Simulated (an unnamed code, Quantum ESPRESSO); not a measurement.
## Quantum ESPRESSO and the unnamed code on the carriers of TiO2 (invented, CdI2 type)

Wanted: the same band-edge quantities of TiO2 (invented, CdI2 type) from two programs at one cell.

Calculated with Quantum ESPRESSO 7.5 and the unnamed code; DFT PBE, scalar-relativistic, plane waves, GBRV ultrasoft pseudopotentials, in the first sound run; inputs show where later runs differ.

## 1. Starting point

The structure is trigonal, space group P-3m1 (No. 164). Conventional cell: a = 2.991 Å, b = 2.991 Å, c = 5.497 Å, α = 90.00°, β = 90.00°, γ = 120.00°. Nearest to Ti lie 6 O at 1.98 Å. O has 3 Ti at 1.98 Å nearest. Farther neighbours and most contacts between anions are not listed.

## 2. Ground state, Quantum ESPRESSO

The self-consistent density of the unstrained cell, on which its band runs build.

Input file scf.in:

```
&CONTROL
  calculation = 'scf'
  prefix      = 'x'
  outdir      = './tmp'
  pseudo_dir  = './pseudo'
  tprnfor     = .true.
  tstress     = .true.
/
&SYSTEM
  ibrav       = 0
  nat         = 3
  ntyp        = 2
  ecutwfc     = 45.0
  ecutrho     = 270.0
  occupations = 'fixed'
  nbnd        = 14
/
&ELECTRONS
  conv_thr         = 1.0d-12
  mixing_beta      = 0.7
  electron_maxstep = 100
/
ATOMIC_SPECIES
 Ti     47.8670  Ti.upf
 O      15.9990  O.upf
CELL_PARAMETERS angstrom
     2.990746813    0.000000000    0.000000000
    -1.495373407    2.590062717    0.000000000
     0.000000000    0.000000000    5.496738145
ATOMIC_POSITIONS crystal
 Ti     0.000000000   0.000000000   0.000000000
 O      0.333333333   0.666666667   0.175730090
 O      0.666666667   0.333333333   0.824269910
K_POINTS automatic
 9 9 6 0 0 0
```

Launch:

```bash
$ OMP_NUM_THREADS=1 mpirun -n 4 pw.x -nk 4 -in scf.in > scf.out
```

What it wrote:

```text
Program PWSCF v.7.5

     This program is part of the open-source Quantum ESPRESSO suite
     for quantum simulation of materials; please cite
         "P. Giannozzi et al., J. Phys.:Condens. Matter 21 395502 (2009);
         "P. Giannozzi et al., J. Phys.:Condens. Matter 29 465901 (2017);
         "P. Giannozzi et al., J. Chem. Phys. 152 154105 (2020);
     in publications or presentations arising from this work. More details at

     Message from routine setup:
     using ibrav=0 with symmetry is DISCOURAGED, use correct ibrav instead

     G-vector sticks info
     --------------------
     sticks:   dense  smooth     PW     G-vecs:    dense   smooth      PW
     Sum         595     397    121                21445    11721    2065

     Using Slab Decomposition

     bravais-lattice index     =            0
     lattice parameter (alat)  =       5.6517  a.u.
     unit-cell volume          =     287.3370 (a.u.)^3
     number of atoms/cell      =            3
     number of atomic types    =            2
     number of electrons       =        24.00
     number of Kohn-Sham states=           14
     kinetic-energy cutoff     =      45.0000  Ry
     charge density cutoff     =     270.0000  Ry
     scf convergence threshold =      1.0E-12
     mixing beta               =       0.7000
     number of iterations used =            8  plain     mixing
     Exchange-correlation= SLA  PW   PBE  PBE
                           (   1   4   3   4   0   0   0)

     celldm(1)=   5.651692  celldm(2)=   0.000000  celldm(3)=   0.000000
     celldm(4)=   0.000000  celldm(5)=   0.000000  celldm(6)=   0.000000

     crystal axes: (cart. coord. in units of alat)
               a(1) = (   1.000000   0.000000   0.000000 )
               a(2) = (  -0.500000   0.866025   0.000000 )
               a(3) = (   0.000000   0.000000   1.837915 )

     reciprocal axes: (cart. coord. in units 2 pi/alat)
               b(1) = (  1.000000  0.577350 -0.000000 )
               b(2) = (  0.000000  1.154701  0.000000 )
               b(3) = (  0.000000 -0.000000  0.544095 )

     PseudoPot. # 1 for Ti read from file:
     ./pseudo/Ti.upf
     Pseudo is Ultrasoft + core correction, Zval = 12.0
     Using radial grid of  851 points,  6 beta functions with:
                l(1) =   0
                l(2) =   0
                l(3) =   1
                l(4) =   1
                l(5) =   2
                l(6) =   2
     Q(r) pseudized with  6 coefficients,  rinner =    1.000   1.000   1.000
                                                       1.000   1.000

     PseudoPot. # 2 for O  read from file:
     ./pseudo/O.upf
     Pseudo is Ultrasoft + core correction, Zval =  6.0
     Using radial grid of  737 points,  5 beta functions with:
                l(1) =   0
                l(2) =   0
                l(3) =   1
                l(4) =   1
                l(5) =   2
     Q(r) pseudized with  8 coefficients,  rinner =    0.900   0.900   0.900
                                                       0.900   0.900

     atomic species   valence    mass     pseudopotential
     Ti               12.00    47.86700     Ti( 1.00)
     O                 6.00    15.99900     O ( 1.00)

     12 Sym. Ops., with inversion, found

   Cartesian axes

     site n.     atom                  positions (alat units)
         1        Ti     tau(   1) = (   0.0000000   0.0000000   0.0000000  )
         2        O      tau(   2) = (  -0.0000000   0.5773503   0.3229770  )
         3        O      tau(   3) = (   0.5000000   0.2886751   1.5149380  )

     number of k points=    62
                       cart. coord. in units 2pi/alat
        k(    1) = (   0.0000000   0.0000000   0.0000000), wk =   0.0041152
        k(    2) = (   0.0000000   0.0000000   0.0906825), wk =   0.0082305
        k(    3) = (   0.0000000   0.0000000   0.1813649), wk =   0.0082305
        k(    4) = (   0.0000000   0.0000000  -0.2720474), wk =   0.0041152
        k(    5) = (   0.0000000   0.1283001   0.0000000), wk =   0.0246914
        k(    6) = (   0.0000000   0.1283001   0.0906825), wk =   0.0246914
        k(    7) = (   0.0000000   0.1283001   0.1813649), wk =   0.0246914
        k(    8) = (   0.0000000   0.1283001  -0.2720474), wk =   0.0246914
        k(    9) = (   0.0000000   0.2566001   0.0000000), wk =   0.0246914
        k(   10) = (   0.0000000   0.2566001   0.0906825), wk =   0.0246914
        k(   11) = (   0.0000000   0.2566001   0.1813649), wk =   0.0246914
        k(   12) = (   0.0000000   0.2566001  -0.2720474), wk =   0.0246914
        k(   13) = (   0.0000000   0.3849002   0.0000000), wk =   0.0246914
        k(   14) = (   0.0000000   0.3849002   0.0906825), wk =   0.0246914
        k(   15) = (   0.0000000   0.3849002   0.1813649), wk =   0.0246914
        k(   16) = (   0.0000000   0.3849002  -0.2720474), wk =   0.0246914
[...]
k(   55) = (   0.0000000   0.5132002  -0.0906825), wk =   0.0246914
        k(   56) = (   0.0000000   0.5132002  -0.1813649), wk =   0.0246914
        k(   57) = (  -0.1111111   0.3207501  -0.0906825), wk =   0.0493827
        k(   58) = (  -0.1111111   0.3207501  -0.1813649), wk =   0.0493827
        k(   59) = (  -0.1111111   0.4490502  -0.0906825), wk =   0.0493827
        k(   60) = (  -0.1111111   0.4490502  -0.1813649), wk =   0.0493827
        k(   61) = (  -0.2222222   0.5132002  -0.0906825), wk =   0.0493827
        k(   62) = (  -0.2222222   0.5132002  -0.1813649), wk =   0.0493827

     Dense  grid:    21445 G-vectors     FFT dimensions: (  30,  30,  60)

     Smooth grid:    11721 G-vectors     FFT dimensions: (  25,  25,  45)

     Check: negative core charge=   -0.000005

     Initial potential from superposition of free atoms

     starting charge      23.0000, renormalised to      24.0000

     negative rho (up, down):  1.256E-03 0.000E+00
     Starting wfcs are   18 randomized atomic wfcs

     per-process dynamical memory:    27.9 Mb

     Self-consistent Calculation

     iteration #  1     ecut=    45.00 Ry     beta= 0.70
     Davidson diagonalization with overlap
     ethr =  1.00E-02,  avg # of iterations =  2.0

     negative rho (up, down):  1.408E-03 0.000E+00

     total energy              =    -183.88308122 Ry
     estimated scf accuracy    <       0.55466128 Ry

     iteration #  2     ecut=    45.00 Ry     beta= 0.70
     Davidson diagonalization with overlap
     ethr =  2.31E-03,  avg # of iterations =  5.8

     negative rho (up, down):  1.068E-03 0.000E+00

     total energy              =    -182.27088417 Ry
     estimated scf accuracy    <      14.92323154 Ry

[...]
0.3858   3.4695   3.8115   3.8115   6.7009   6.7009

          k = 0.0000 0.0000 0.1814 (  1420 PWs)   bands (ev):

   -52.3322 -28.6051 -28.3245 -28.3245 -13.3731 -11.6138   0.3868   0.3868
     0.4210   3.2428   3.8088   3.8088   6.7000   6.7000

          k = 0.0000 0.0000-0.2720 (  1426 PWs)   bands (ev):

   -52.3322 -28.6052 -28.3245 -28.3245 -13.3688 -11.6206   0.3873   0.3873
     0.4885   3.1257   3.8074   3.8074   6.6995   6.6995

          k = 0.0000 0.1283 0.0000 (  1451 PWs)   bands (ev):

   -52.3240 -28.5903 -28.3948 -28.3377 -13.2276 -11.6752   0.3262   0.4251
     0.5099   3.2033   3.5563   3.7841   6.8662   6.9768

          k = 0.0000 0.1283 0.0907 (  1456 PWs)   bands (ev):

   -52.3240 -28.5904 -28.3948 -28.3377 -13.2236 -11.6810   0.2983   0.4970
     0.5094   3.2145   3.5579   3.6868   6.8659   6.9760

          k = 0.0000 0.1283 0.1814 (  1452 PWs)   bands (ev):

   -52.3240 -28.5904 -28.3948 -28.3377 -13.2152 -11.6932   0.2897   0.5102
     0.6002   3.2161   3.5145   3.5554   6.8573   6.9755

          k = 0.0000 0.1283-0.2720 (  1442 PWs)   bands (ev):

   -52.3240 -28.5905 -28.3948 -28.3377 -13.2108 -11.6996   0.2934   0.5117
     0.6481   3.1851   3.4598   3.5514   6.8493   6.9757

          k = 0.0000 0.2566 0.0000 (  1461 PWs)   bands (ev):

   -52.3030 -28.5766 -28.5451 -28.3709 -12.8337 -11.8633   0.2815   0.8161
     0.8713   2.1054   3.0945   4.0176   7.0744   7.4530

          k = 0.0000 0.2566 0.0907 (  1460 PWs)   bands (ev):

   -52.3030 -28.5766 -28.5452 -28.3709 -12.8314 -11.8659   0.2373   0.8140
     0.9256   2.1264   3.0987   3.9840   7.0738   7.4528

          k = 0.0000 0.2566 0.1814 (  1456 PWs)   bands (ev):

   -52.3029 -28.5766 -28.5452 -28.3709 -12.8242 -11.8748   0.2007   0.8142
     0.9856   2.1739   3.0978   3.8997   7.0561   7.4533

          k = 0.0000 0.2566-0.2720 (  1452 PWs)   bands (ev):

   -52.3029 -28.5766 -28.5452 -28.3709 -12.8191 -11.8811   0.2016   0.8164
     1.0000   2.1979   3.0927   3.8503   7.0395   7.4539

          k = 0.0000 0.3849 0.0000 (  1446 PWs)   bands (ev):

   -52.2789 -28.7632 -28.5070 -28.4084 -12.4860 -11.9527   0.0909   1.0785
     1.1085   1.8979   2.8073   3.7933   7.1245   7.7109

          k = 0.0000 0.3849 0.0907 (  1461 PWs)   bands (ev):

   -52.2789 -28.7632 -28.5071 -28.4084 -12.4890 -11.9489   0.0631   1.0601
     1.1045   1.9429   2.8137   3.8269   7.1198   7.7108

          k = 0.0000 0.3849 0.1814 (  1461 PWs)   bands (ev):

   -52.2789 -28.7631 -28.5071 -28.4084 -12.4868 -11.9511   0.0308   1.0296
     1.1024   2.0441   2.8165   3.8222   7.1055   7.7117

          k = 0.0000 0.3849-0.2720 (  1464 PWs)   bands (ev):

   -52.2789 -28.7631 -28.5071 -28.4084 -12.4815 -11.9572   0.0252   1.0180
     1.1041   2.1019   2.8129   3.7822   7.0960   7.7126

          k = 0.0000 0.5132 0.0000 (  1466 PWs)   bands (ev):

[...]
k = 0.0000 0.5132 0.0907 (  1457 PWs)   bands (ev):

[...]
k = 0.0000 0.5132 0.1814 (  1464 PWs)   bands (ev):

[...]
k = 0.0000 0.5132-0.2720 (  1458 PWs)   bands (ev):

[...]
k = 0.1111 0.1925 0.0000 (  1456 PWs)   bands (ev):

[...]
k = 0.1111 0.1925-0.2720 (  1452 PWs)   bands (ev):

[...]
k = 0.1111 0.3208-0.2720 (  1458 PWs)   bands (ev):

[...]
k = 0.1111 0.4491-0.2720 (  1468 PWs)   bands (ev):

[...]
k = 0.1111 0.5774-0.2720 (  1466 PWs)   bands (ev):

[...]
k = 0.2222 0.3849 0.0907 (  1473 PWs)   bands (ev):

[...]
k = 0.2222 0.3849 0.1814 (  1467 PWs)   bands (ev):

[...]
k = 0.2222 0.3849-0.2720 (  1486 PWs)   bands (ev):

[...]
k = 0.2222 0.5132 0.0000 (  1471 PWs)   bands (ev):

[...]
k = 0.2222 0.5132 0.0907 (  1473 PWs)   bands (ev):

[...]
k = 0.2222 0.5132 0.1814 (  1478 PWs)   bands (ev):

[...]
k = 0.2222 0.5132-0.2720 (  1482 PWs)   bands (ev):

[...]
k = 0.3333 0.5774 0.0000 (  1476 PWs)   bands (ev):

[...]
k = 0.3333 0.5774 0.0907 (  1473 PWs)   bands (ev):

[...]
k = 0.3333 0.5774 0.1814 (  1482 PWs)   bands (ev):

[...]
k = 0.3333 0.5774-0.2720 (  1506 PWs)   bands (ev):

[...]
k = 0.0000 0.1283-0.0907 (  1456 PWs)   bands (ev):

[...]
k = 0.0000 0.1283-0.1814 (  1452 PWs)   bands (ev):

[...]
k = 0.0000 0.2566-0.0907 (  1460 PWs)   bands (ev):

[...]
k = 0.0000 0.2566-0.1814 (  1456 PWs)   bands (ev):

[...]
k = 0.0000 0.3849-0.0907 (  1461 PWs)   bands (ev):

[...]
k = 0.0000 0.3849-0.1814 (  1461 PWs)   bands (ev):

[...]
k = 0.0000 0.5132-0.0907 (  1457 PWs)   bands (ev):

   -52.2632 -28.8850 -28.4785 -28.4327 -12.4683 -11.7840  -0.3770   1.2204
[...]
k = 0.0000 0.5132-0.1814 (  1464 PWs)   bands (ev):

   -52.2632 -28.8850 -28.4785 -28.4327 -12.4705 -11.7812  -0.3958   1.2157
[...]
k =-0.1111 0.3208-0.0907 (  1463 PWs)   bands (ev):

   -52.2868 -28.6789 -28.5244 -28.4166 -12.5337 -11.9936   0.3352   0.8164
[...]
k =-0.1111 0.3208-0.1814 (  1461 PWs)   bands (ev):

   -52.2868 -28.6789 -28.5244 -28.4166 -12.5278 -12.0001   0.2871   0.8068
     1.1775   2.0568   2.6095   3.9196   7.2875   7.5901

          k =-0.1111 0.4491-0.0907 (  1464 PWs)   bands (ev):

   -52.2669 -28.8220 -28.4894 -28.4601 -12.3715 -11.9280  -0.0204   0.8461
     1.5167   2.2325   2.4806   3.5268   7.1692   7.7548

          k =-0.1111 0.4491-0.1814 (  1469 PWs)   bands (ev):

   -52.2669 -28.8219 -28.4894 -28.4601 -12.3724 -11.9267  -0.0433   0.8251
     1.5022   2.3046   2.4835   3.5480   7.1644   7.7550

          k =-0.2222 0.5132-0.0907 (  1473 PWs)   bands (ev):

   -52.2563 -28.8061 -28.5823 -28.4673 -12.2179 -11.9552   0.2062   0.6277
     1.6104   2.2507   2.4723   3.2295   7.0278   7.8357

          k =-0.2222 0.5132-0.1814 (  1478 PWs)   bands (ev):

   -52.2563 -28.8061 -28.5823 -28.4673 -12.2195 -11.9535   0.1909   0.6101
     1.6216   2.2446   2.5054   3.2429   7.0376   7.8401

     highest occupied, lowest unoccupied level (ev):     4.0186    6.6995

!    total energy              =    -184.20122633 Ry
     estimated scf accuracy    <          7.5E-13 Ry

     The total energy is the sum of the following terms:
     one-electron contribution =    -149.86575354 Ry
     hartree contribution      =      82.75963983 Ry
     xc contribution           =     -32.59553020 Ry
     ewald contribution        =     -84.49958241 Ry

     convergence has been achieved in  29 iterations

     negative rho (up, down):  1.184E-03 0.000E+00

     Forces acting on atoms (cartesian axes, Ry/au):

     atom    1 type  1   force =     0.00000000   -0.00000000    0.00000000
     atom    2 type  2   force =    -0.00000000   -0.00000000   -0.00011894
     atom    3 type  2   force =    -0.00000000   -0.00000000    0.00011894

     Total force =     0.000168     Total SCF correction =     0.000001

     Computing stress (Cartesian axis) and pressure

     negative rho (up, down):  1.184E-03 0.000E+00
          total   stress  (Ry/bohr**3)                   (kbar)     P=       -0.66
  -0.00000471  -0.00000000   0.00000000           -0.69       -0.00        0.00
  -0.00000000  -0.00000471   0.00000000           -0.00       -0.69        0.00
   0.00000000   0.00000000  -0.00000408            0.00        0.00       -0.60

     Writing all to output data dir ./tmp/x.save/ :
     XML data file, charge density, pseudopotentials, collected wavefunctions

   JOB DONE.
```

The job ended after 11 s (4 MPI ranks of Intel Xeon Platinum 8488C (Sapphire Rapids), shared host; peak memory 0.09 GiB; 43 s of CPU time).

Numbers from this step:

```yaml
free_energy: -2506.1854 eV
energy_per_atom: -835.3951 eV
volume_per_atom: 14.19 Å³
pressure: -0.06600 GPa
gap_on_the_ground_state_mesh: 2.681 eV
```

At this level the gap is 2.68 eV on the k-mesh of the self-consistent run, which can miss the band edges.

[end of part 1 of 5]

[Launcher and loader lines and one remark on files are left out of these logs.]

[Logs are printed without paths, hosts, clocks, repeated set-up lines and the standing remarks that a program may print on its own settings, such as how far it seeks lower states.]

[Hosts, paths, dates, database ids (printed as entryN), source tags and the programs' standing remarks are cut or masked in the printed files.]
